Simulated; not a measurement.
# Stack of 1T-MnCl2 under 1T-ZrS2, unshifted in a perpendicular field

Aim: how the stack of 1T-MnCl2 under 1T-ZrS2, unshifted screens a field along its normal, and what the field does to its bands. A positive field points along +c.

Calculated with an electronic-structure code; plane-wave DFT, PBE-D3(BJ), built-in PAW, in the first sound run; inputs show where later runs differ.

## Step 1: Starting point

The cell holds 6 atoms: 2 Cl, 1 Mn, 2 S and 1 Zr. Its edges and angles: a = 3.700 Å, b = 3.700 Å, c = 26.160 Å, α = 90.0°, β = 90.0°, γ = 120.0°. Regions: layer 1: 1T-MnCl2, 3 atoms (2 Cl and 1 Mn); layer 2: 1T-ZrS2, 3 atoms (2 S and 1 Zr). Vacuum lies along c.

## Step 2: Relaxing the slab

The starting cell is a guess, so the in-plane lattice and the atoms are relaxed first, with the slab cut off from its images along the normal. The program lengthens the vector along the normal by itself, so c and the volume that it reports differ from the typed ones.

The input, input.yaml:

```yaml
crystal:
  lattice:
    - [3.7, 0.0, 0.0]
    - [-1.85, 3.204293994, 0.0]
    - [0.0, 0.0, 26.1595386706]
  atoms:
    - { symbol: Cl, position: [0.6666666667, 0.3333333333, 0.3440427644] }
    - { symbol: Mn, position: [0.0, 0.0, 0.3814810114], spin: 4.0 }
    - { symbol: Cl, position: [0.3333333333, 0.6666666667, 0.4189192584] }
    - { symbol: S, position: [0.6666666667, 0.3333333333, 0.5355115286] }
    - { symbol: Zr, position: [0.0, 0.0, 0.5957343821] }
    - { symbol: S, position: [0.3333333333, 0.6666666667, 0.6559572356] }
  periodic: [true, true, false]
magnetization:
  spin_polarized: true
kpoints:
  mp_grid: { grid: [12, 12, 1] }
hamiltonian:
  xc: pbe
  dispersion: d3bj
scf:
  occupations: { method: fermi_dirac, width: 0.05 }
  convergence: { dr2_threshold: 1.0e-09 }
relax:
  f_tol: 0.004
  max_steps: 90
  cell: {}
output:
  write_potential: true
  write_density: true
  volumetric_format: npy
```

On the command line:

```sh
$ dft run input.yaml --threads 4 --pin off --max-ram 6144MiB --backend cpu --events-out ev --progress --plain --runs-dir out
```

Numbers of over 12 decimals in the logs are rounded to 6 here.

The program printed:

```text
Warning: crystal.periodic: the lattice vector that does not repeat stood 0.000° off the slab's normal, 26.160 Å along it as the deck builds it. The run solves the slab on a vector along the normal, 40.119 Å long, with every atom where it was (on the deck's vector they left 18.00 Å outside them, and the widest stretch free of ions among them is 3.05 Å). A fractional position that the run reports is one of the run's ce [...]
Warning: relax.cell: scf.convergence.dr2_threshold = 1e-9 eV is looser than the 1.81945629353e-10 eV advised for a relaxation that steers and ends on the stress (1e-10 eV for each atom of the cell: 6, times the square of relax.cell.stress_2d_tol = 0.05 N/m over 18.2 Å (the atoms' height at the walk's start and 5 Å past either face), 2.753e-2 GPa, over a crystal's default 0.05). What an SCF threshold leaves in a stress goes as its square root, and in the free energy as the threshold itself, and one threshold admits the most on a small cell: [figures from the program's tests cut] Set scf.convergence.dr2_threshold to 1.81945629353e-10 eV or tighter. [rest of the remark cut]
crystal.periodic: the lattice vector that does not repeat stood 0.000° off the slab's normal, 26.160 Å along it as the deck builds it. The run solves the slab on a vector along the normal, 40.119 Å long, with every atom where it was (on the deck's vector they left 18.00 Å outside them, and the widest stretch free of ions among them is 3.05 Å). A fractional position that the run reports is one of the run's cell, which [...]
Engine: dft, aarch64-unknown-linux-gnu
Pseudopotentials: kind: paw
Pseudopotential: Cl, paw, valence charge 7, recommended cutoff 420 eV (normal), Cl.paw
Pseudopotential: Mn, paw, valence charge 15, recommended cutoff 420 eV (normal), Mn.paw
Pseudopotential: S, paw, valence charge 6, recommended cutoff 420 eV (normal), S.paw
Pseudopotential: Zr, paw, valence charge 12, recommended cutoff 420 eV (normal), Zr.paw
Functional definition: PBE
  parameter kappa = 0.804
  parameter beta = 0.066725
  exchange = pbe_x(kappa = kappa, mu = beta*pi^2/3)
  correlation = pbe_c(beta = beta)
Crystal: 6 atoms, lattice volume = 475.647 Å³
Basis set: ecut = 420 eV, 9327 PW (Γ), exchange–correlation on 50×50×540 points (8 copies of the dense FFT grid, shifted against one another)
Bands: 35, of which v1, the nominal top of the filled ones, is band 27 counted from 1 (26 counted from 0)
Symmetry: 6 space group operations
Space group: P3m1 (ITA 156), of the structure as read, at distance tolerance 7.8e-5 Å
Magnetic group: BNS 156.49 (UNI 1279), of the structure as read, at distance tolerance 7.8e-5 Å
k-points: 19 of 144 (time reversal used)
Non-local potential: Cl, projectors of the file, l = 0: 2, l = 1: 2, l = 2: 2
Non-local potential: Mn, projectors of the file, l = 0: 3, l = 1: 2, l = 2: 3, l = 3: 1
Non-local potential: S, projectors of the file, l = 0: 2, l = 1: 2, l = 2: 2
Non-local potential: Zr, projectors of the file, l = 0: 3, l = 1: 2, l = 2: 2, l = 3: 2
PAW form: soft (Blöchl's): semilocal exchange-correlation on the pseudo side does not see the compensation charge
PAW one-centre angular grid: Cl, 110 points (default); XC on 64 Gauss nodes
PAW one-centre angular grid: Mn, 590 points (default); XC on 64 Gauss nodes
PAW one-centre angular grid: S, 110 points (default); XC on 64 Gauss nodes
PAW one-centre angular grid: Zr, 590 points (default); XC on 64 Gauss nodes
Starting moments: Σ|m| = 4 μB on 1 of 6 sites
Initial wavefunctions: pseudopotential atomic-orbital guess
Functional: x = pbe(κ = 0.804, μ = 0.219515), c = pbe(β = 0.066725)
SCF iter   1: F=—  HF=-12054.174912 eV  |F-HF|=—  |Δ(HF+E_count)|=         —  Δρ=1.45e-2 (↑1.35e-2 ↓1.45e-2)  dr2=8.52e0  dr2_m=3.67e-1  M=4.589 μB ∫|m|=4.590 μB  β_m=0.30  ethr=3.10e-3  ⟨swp⟩=14.1  Hψ=9332  notcnv=0  defer=2
Mixer restart at iter 1: flushing history
preconditioner: auto → LDOS  [metal: Δε(μ)=0.047 eV  Ē_g=8.860 eV  σ=0.050 eV  W_gap=0.23  n_scr=24 (ndim 8)  ℏωp=10.4 eV  f_vac=0.705  D(μ)=3.90/eV (n_scr^D=14)]
spin=Collinear: LDOS preconditioning applied to the charge; magnetization (m = ρ↑ − ρ↓) channel mixes plain (no charge-response kernel on spin).
SCF iter   2: F=—  HF=-12053.530050 eV  |F-HF|=—  |Δ(HF+E_count)|=   6.45e-1  Δρ=1.09e-2 (↑9.50e-3 ↓1.09e-2)  dr2=2.84e0  dr2_m=2.57e-1  M=4.756 μB ∫|m|=4.757 μB  β_m=0.52  ethr=3.10e-3  ⟨swp⟩=2.9  Hψ=2396  notcnv=0  defer=40
SCF iter   3: F=—  HF=-12053.583533 eV  |F-HF|=—  |Δ(HF+E_count)|=   5.35e-2  Δρ=4.79e-3 (↑2.85e-3 ↓4.79e-3)  dr2=1.20e-1  dr2_m=3.48e-2  M=4.976 μB ∫|m|=4.980 μB  β_m=0.68  ethr=3.10e-3  ⟨swp⟩=4.0  Hψ=3044  notcnv=0  defer=40
SCF iter   4: F=—  HF=-12053.617570 eV  |F-HF|=—  |Δ(HF+E_count)|=         —  Δρ=2.37e-3 (↑2.37e-3 ↓7.86e-4)  dr2=6.28e-2  dr2_m=5.79e-3  M=4.995 μB ∫|m|=4.997 μB  β_m=0.68  ethr=2.27e-4  ⟨swp⟩=3.7  Hψ=3336  notcnv=0  defer=42
SCF iter   5: F=—  HF=-12053.612756 eV  |F-HF|=—  |Δ(HF+E_count)|=   4.81e-3  Δρ=7.34e-4 (↑7.34e-4 ↓6.32e-4)  dr2=6.94e-2  dr2_m=4.87e-4  M=4.988 μB ∫|m|=4.989 μB  β_m=0.56  ethr=1.19e-4  ⟨swp⟩=3.6  Hψ=3248  notcnv=0  defer=42
SCF iter   6: F=—  HF=-12053.607956 eV  |F-HF|=—  |Δ(HF+E_count)|=   4.80e-3  Δρ=5.20e-4 (↑5.20e-4 ↓2.61e-4)  dr2=4.05e-3  dr2_m=3.81e-4  M=4.980 μB ∫|m|=4.981 μB  β_m=0.48  ethr=1.19e-4  ⟨swp⟩=2.2  Hψ=1744  notcnv=0  defer=42
SCF iter   7: F=—  HF=-12053.607720 eV  |F-HF|=—  |Δ(HF+E_count)|=   2.36e-4  Δρ=1.70e-4 (↑1.70e-4 ↓1.15e-4)  dr2=5.97e-4  dr2_m=3.68e-5  M=4.980 μB ∫|m|=4.981 μB  β_m=0.52  ethr=7.63e-6  ⟨swp⟩=2.5  Hψ=2262  notcnv=0  defer=42
SCF iter   8: F=—  HF=-12053.607644 eV  |F-HF|=—  |Δ(HF+E_count)|=   7.62e-5  Δρ=5.21e-5 (↑4.71e-5 ↓5.21e-5)  dr2=1.24e-4  dr2_m=1.67e-6  M=4.979 μB ∫|m|=4.980 μB  β_m=0.54  ethr=1.13e-6  ⟨swp⟩=3.0  Hψ=2637  notcnv=0  defer=42
SCF iter   9: F=—  HF=-12053.607633 eV  |F-HF|=—  |Δ(HF+E_count)|=   1.17e-5  Δρ=1.98e-5 (↑1.71e-5 ↓1.98e-5)  dr2=1.26e-5  dr2_m=4.42e-7  M=4.978 μB ∫|m|=4.979 μB  β_m=0.61  ethr=2.35e-7  ⟨swp⟩=2.2  Hψ=2002  notcnv=0  defer=42
SCF iter  10: F=—  HF=-12053.607638 eV  |F-HF|=—  |Δ(HF+E_count)|=   5.72e-6  Δρ=1.01e-5 (↑1.01e-5 ↓8.27e-6)  dr2=1.18e-6  dr2_m=2.49e-7  M=4.977 μB ∫|m|=4.979 μB  β_m=0.61  ethr=2.38e-8  ⟨swp⟩=2.8  Hψ=2448  notcnv=0  defer=42
SCF iter  11: F=—  HF=-12053.607640 eV  |F-HF|=—  |Δ(HF+E_count)|=   1.83e-6  Δρ=4.64e-6 (↑4.64e-6 ↓3.12e-6)  dr2=1.74e-7  dr2_m=4.73e-8  M=4.978 μB ∫|m|=4.979 μB  β_m=0.58  ethr=2.22e-9  ⟨swp⟩=3.2  Hψ=2640  notcnv=0  defer=42
[...]
relax step   6: F+E_penalty+E_count = -12055.19266405 eV  Δ(F+E_penalty+E_count) = -3.851e-3 eV  max|allowed force component| = 8.814e-3 eV/Å  Δτ_max = 0.0599 Å  P = +0.009 N/m  Ω = 462.563 Å³  energy of the carried Pulay correction = +4.775e-4 eV  fix = [c, alpha, beta]  reactions: c +0.000 N/m  (11 SCF iters, accepted)
[...]
relax step   7: F+E_penalty+E_count = -12055.19276209 eV  Δ(F+E_penalty+E_count) = -9.804e-5 eV  max|allowed force component| = 4.446e-3 eV/Å  Δτ_max = 0.0140 Å  P = -0.010 N/m  Ω = 462.710 Å³  energy of the carried Pulay correction = +4.721e-4 eV  fix = [c, alpha, beta]  reactions: c -0.000 N/m  (9 SCF iters, accepted)
[...]
relax step   8: F+E_penalty+E_count = -12055.19276683 eV  Δ(F+E_penalty+E_count) = -4.741e-6 eV  max|allowed force component| = 7.205e-4 eV/Å  Δτ_max = 0.0019 Å  P = -0.001 N/m  Ω = 462.676 Å³  energy of the carried Pulay correction = +4.733e-4 eV  fix = [c, alpha, beta]  reactions: c -0.000 N/m  (8 SCF iters, accepted)
Initial wavefunctions: pseudopotential atomic-orbital guess (no wavefunctions were taken with the density)
iter 1 solved again at ethr=1.02e-7 eV; its pass at ethr=3.10e-3 eV (dr2=5.41e-5 eV) is discarded
SCF iter   1: F=—  HF=-12055.192251 eV  |F-HF|=—  |Δ(HF+E_count)|=         —  Δρ=1.10e-5 (↑7.04e-6 ↓1.10e-5)  dr2=3.24e-7  dr2_m=9.93e-8  M=5.000 μB ∫|m|=5.000 μB  β_m=0.65  ethr=1.02e-7  ⟨swp⟩=6.3  Hψ=16155  notcnv=0
preconditioner: auto → Resta (q_TF=auto, 1.901 Å⁻¹)  ε∞=2.5  [insulator: Δε(μ)=1.029 eV  Ē_g=8.522 eV  σ=0.050 eV  W_gap=1.00  n_scr=24 (ndim 8)  ℏωp=10.5 eV  f_vac=0.698  D(μ)=0.00/eV (n_scr^D=0)  ε∞_Penn≈2.5  vacuum switching on, ρ_ref=5.3e-3 e/Å³]
spin=Collinear: Resta preconditioning applied to the charge; magnetization (m = ρ↑ − ρ↓) channel mixes plain (no charge-response kernel on spin).
SCF iter   2: F=—  HF=-12055.192305 eV  |F-HF|=—  |Δ(HF+E_count)|=   5.42e-5  Δρ=4.06e-6 (↑4.06e-6 ↓3.79e-6)  dr2=5.94e-8  dr2_m=2.46e-8  M=5.000 μB ∫|m|=5.000 μB  β_m=0.60  ethr=6.12e-10  ⟨swp⟩=3.5  Hψ=3218  notcnv=0
SCF iter   3: F=—  HF=-12055.192305 eV  |F-HF|=—  |Δ(HF+E_count)|=   1.49e-7  Δρ=1.67e-6 (↑5.47e-7 ↓1.67e-6)  dr2=2.57e-8  dr2_m=2.78e-9  M=5.000 μB ∫|m|=5.000 μB  β_m=0.62  ethr=1.12e-10  ⟨swp⟩=2.7  Hψ=2472  notcnv=0
SCF iter   4: F=—  HF=-12055.192305 eV  |F-HF|=—  |Δ(HF+E_count)|=   4.43e-8  Δρ=1.12e-6 (↑1.12e-6 ↓1.07e-6)  dr2=1.76e-8  dr2_m=4.01e-9  M=5.000 μB ∫|m|=5.000 μB  β_m=0.71  ethr=4.84e-11  ⟨swp⟩=2.6  Hψ=2411  notcnv=0
SCF iter   5: F=—  HF=-12055.192305 eV  |F-HF|=—  |Δ(HF+E_count)|=   2.18e-8  Δρ=1.07e-6 (↑1.07e-6 ↓6.13e-7)  dr2=1.18e-8  dr2_m=2.36e-9  M=5.000 μB ∫|m|=5.000 μB  β_m=0.69  ethr=3.33e-11  ⟨swp⟩=3.1  Hψ=2338  notcnv=0
SCF iter   6: F=—  HF=-12055.192305 eV  |F-HF|=—  |Δ(HF+E_count)|=   1.19e-9  Δρ=2.14e-7 (↑2.14e-7 ↓2.12e-7)  dr2=1.00e-9  dr2_m=8.75e-11  M=5.000 μB ∫|m|=5.000 μB  β_m=0.66  ethr=2.23e-11  ⟨swp⟩=2.4  Hψ=1836  notcnv=0
SCF iter   7: F=-12055.192305 eV  HF=-12055.192305 eV  |F-HF|=2.66e-10  |Δ(HF+E_count)|=  7.08e-10  Δρ=1.55e-7 (↑7.34e-8 ↓1.55e-7)  dr2=4.18e-10  dr2_m=1.24e-11  M=5.000 μB ∫|m|=5.000 μB  ethr=1.89e-12  ⟨swp⟩=11.3  Hψ=10411  notcnv=0
SCF 9 converged in 7 iterations: F = -12055.192305 eV  dr2 = 4.18e-10
relax step   9: F+E_penalty+E_count = -12055.19230546 eV  Δ(F+E_penalty+E_count) = +4.614e-4 eV  max|allowed force component| = 7.201e-4 eV/Å  Δτ_max = 0.0000 Å  P = -0.001 N/m  Ω = 462.676 Å³  fix = [c, alpha, beta]  reactions: c -0.000 N/m  stress off target by 1.31e-3 N/m on what of the cell is left free  SCF on the basis re-selected at this cell (its energy is not comparable with the rows above)  (7 SCF iters)
basis re-selected at this cell: Δ(F+E_penalty+E_count) = +4.614e-4 eV, ΔP = -0.000 N/m vs the last step (what re-selecting the basis moved, of the pressure what is left beyond the Pulay correction that the steps carried, after the strain that the cell walked since its last selection, with what the two solves' SCF thresholds leave and, on support functions, any second-order correction that the steps lacked; it is no m [...]
WARN: The output density's exchange-correlation potential varies sharply where the density is thin. Do not read a vacuum level from v_tot or v_xc, or from such a field of the output density. On a cell that repeats whose density bears no net charge and no dipole along the vacuum's axis use v_es (v_loc + v_h of the components); under efield.dipole_correction with no amplitude use v_es + v_field, which holds any externa [...]
SCF converged after 7 iterations
Magnetization: 5.0000 μB (29.0000 up, 24.0000 down)
Absolute magnetization: 5.0005 μB (∫|ρ↑−ρ↓|, with the PAW one-centre terms)
Spin contamination: 0.0060 ħ² per cell (⟨S²⟩ above its minimum at these occupations)
Per-site moments (μB) at R_I (Å): [(0.120172, 1.044388), (4.360085, 1.041859), (0.119652, 1.041859), (0.000588611, 1.056098), (0.00163333, 1.056098), (0.000485272, 1.056912)]
Free energy (F): -12055.192305 eV
Harris-Foulkes:  -12055.192305 eV  (|F-HF|=2.66e-10)
Internal energy: -12055.192302 eV  (E = F + TS)
E sigma→0 (E₀):  -12055.192304 eV
Entropy (-TS):   -0.000003 eV (-0.001 meV/atom)
Fermi energy:    -5.780043 eV
--- Per-component energies (eV) ---
  E_band       = -1216.713168
  E_kinetic    = 1167.797188
  E_local      = -147179.233221  (includes V_loc(G=0)·N_el)
  E_nonlocal   = 446.133703
  E_hartree    = 72747.303870
  E_xc         = -681.403061
  E_vxc        = -751.908684  (∫ρ·V_xc dr)
  E_paw        = -6780.742201  (= ΣΔE_a)
  E_vpaw       = -394.110663  (= ΣTr[D̂ρ^β])
  E_aug_tail   = 0.000195  (compensation charges beyond the density's cutoff)
  E_ewald      = 68226.488547
  E_disp       = -1.537322  (pairwise vdW)
  E_smearing   = -0.000003  (= −TS)
  E_closure    = 0.000000  (closes the sum)
  Σ components = -12055.192305   (vs F -12055.192305, Δ=0.00e0)
--- Forces (eV/Å), atoms counted from 1 ---
  atom   1  Cl     0.00000000     0.00000000    -0.00012937
  atom   2  Mn    -0.00000000     0.00000000     0.00072039
  atom   3  Cl     0.00000000    -0.00000000    -0.00054056
  atom   4  S      0.00000000    -0.00000000    -0.00015647
  atom   5  Zr    -0.00000000    -0.00000000    -0.00022479
  atom   6  S      0.00000000     0.00000000     0.00033236
  max |Σ_I F_I| component: 1.56e-6 eV/Å
--- 2D stress c σ (N/m, compression-positive) ---
       -0.001314       0.000000      -0.000000
       -0.000000      -0.001314       0.000000
       -0.000000       0.000000      -0.000000
  P = ½ c Tr σ = -0.0013 N/m
--- Band table (eV; the first three rows and the last of 38) ---
  k-point 0 ↑: bands = [... 23 lower, -7.9759, -7.1165, -6.3991, -6.3991, -6.3005, -6.3005, -4.6935, -4.6935, ... 4 higher]
  k-point 1 ↑: bands = [... 23 lower, -7.8671, -6.9935, -6.8526, -6.5969, -6.4314, -6.3374, -4.6251, -4.4435, ... 4 higher]
  k-point 2 ↑: bands = [... 23 lower, -7.8067, -7.7309, -6.9621, -6.8948, -6.5704, -6.4009, -4.6913, -3.9562, ... 4 higher]
  k-point 18 ↓: bands = [... 23 lower, -7.9625, -4.0096, -3.9334, -3.8282, -3.8274, -3.2745, -3.2131, -3.1114, ... 4 higher]
  the weakly bound empty levels are not read free of the cell's end (no_gap_told)
--- Relaxed structure (8 steps of the walk, 8 accepted, 1 SCFs on fresh bases) ---
  F+E_penalty+E_count = -12055.19230546 eV   max|allowed force component| = 7.201e-4 eV/Å   (the final SCF, on the basis selected at the relaxed cell)
  cell:  # Å, volume = 462.6757 Å³
    - [3.649199, 0.0, 0]
    - [-1.824600, 3.160299, 0]
    - [0, 0, 40.119077]
  atoms:
    - { symbol: Cl, position: [0.666667, 0.333333, 0.211242] }
    - { symbol: Mn, position: [0, 0, 0.246239] }
    - { symbol: Cl, position: [0.333333, 0.666667, 0.280960] }
    - { symbol: S, position: [0.666667, 0.333333, 0.354757] }
    - { symbol: Zr, position: [0, 0, 0.391015] }
    - { symbol: S, position: [0.333333, 0.666667, 0.427359] }
```

Elapsed: 2.9 min, on 4 threads of Arm Neoverse V2, shared host; peak memory 1.1 GiB; 11 min of CPU time.

The steps of the relaxation:

```tsv
step	energy less that of the first step (eV)	largest force component (eV/Å)	volume (Å³)
1	0.0000	3.6576	475.65
2	-1.2829	1.4521	478.07
3	-1.5623	0.2576	459.59
4	-1.5799	0.1830	463.50
5	-1.5812	0.1168	461.12
6	-1.5850	0.0088	462.56
7	-1.5851	0.0044	462.71
8	-1.5851	0.0007	462.68
9*	-1.5847	0.0007	462.68
```

Relaxation steps marked * repeat the geometry before them on a plane-wave basis chosen anew for their cell, so energy and pressure can jump there.

Forces are held to the 6 operations that the run works with; a distortion that breaks them can't arise in this run.

```tsv
cell as run	before	after	change
a (Å)	3.700	3.649	-1.4 %
b (Å)	3.700	3.649	-1.4 %
```

The atoms that moved most (Å, along periodic axes as changes of fractional coordinates times the final cell, across vacuum about the mean position):

```tsv
atom	dx	dy	dz	length
Cl1	0.000	0.000	-0.525	0.525
Cl3	0.000	0.000	0.313	0.313
S4	0.000	0.000	0.224	0.224
Zr5	0.000	0.000	0.103	0.103
Mn2	0.000	0.000	-0.100	0.100
S6	0.000	0.000	-0.014	0.014
```

Final coordinates:

```xyz
6
Lattice="3.6492 0.0000 0.0000 -1.8246 3.1603 0.0000 0.0000 0.0000 40.1191" Properties=species:S:1:pos:R:3
Cl    1.8246    1.0534    8.4748
Mn    0.0000    0.0000    9.8789
Cl    0.0000    2.1069   11.2719
S     1.8246    1.0534   14.2325
Zr    0.0000    0.0000   15.6872
S     0.0000    2.1069   17.1453
```

Numbers from this step:

| Property | Result |
| --- | --- |
| total moment | 5.000 μB |
| site moments | 0.1202, 4.360, 0.1197, 5.89e-4, 0.001633, 4.85e-4 μB |

Site moment by atom:

```tsv
atom	site moment (μB)
Cl1	0.12
Mn2	4.36
Cl3	0.12
S4	0.00
Zr5	0.00
S6	0.00
```

The lattice constant a goes from 3.700 to 3.649 Å.

(Part 1 of 3 ends here.)

[Logs are printed without paths, hosts, clocks, repeated set-up lines and the standing remarks that a program may print on its own settings, such as how far it seeks lower states.]

[Hosts, paths, dates, database ids (printed as entryN), source tags and the programs' standing remarks are cut or masked in the printed files.]

[Maps of the electrostatic potential energy from the program leave out the sawtooth potential of an applied field or a dipole correction, so their vacuum need not be flat; planar profiles and work functions include it.]
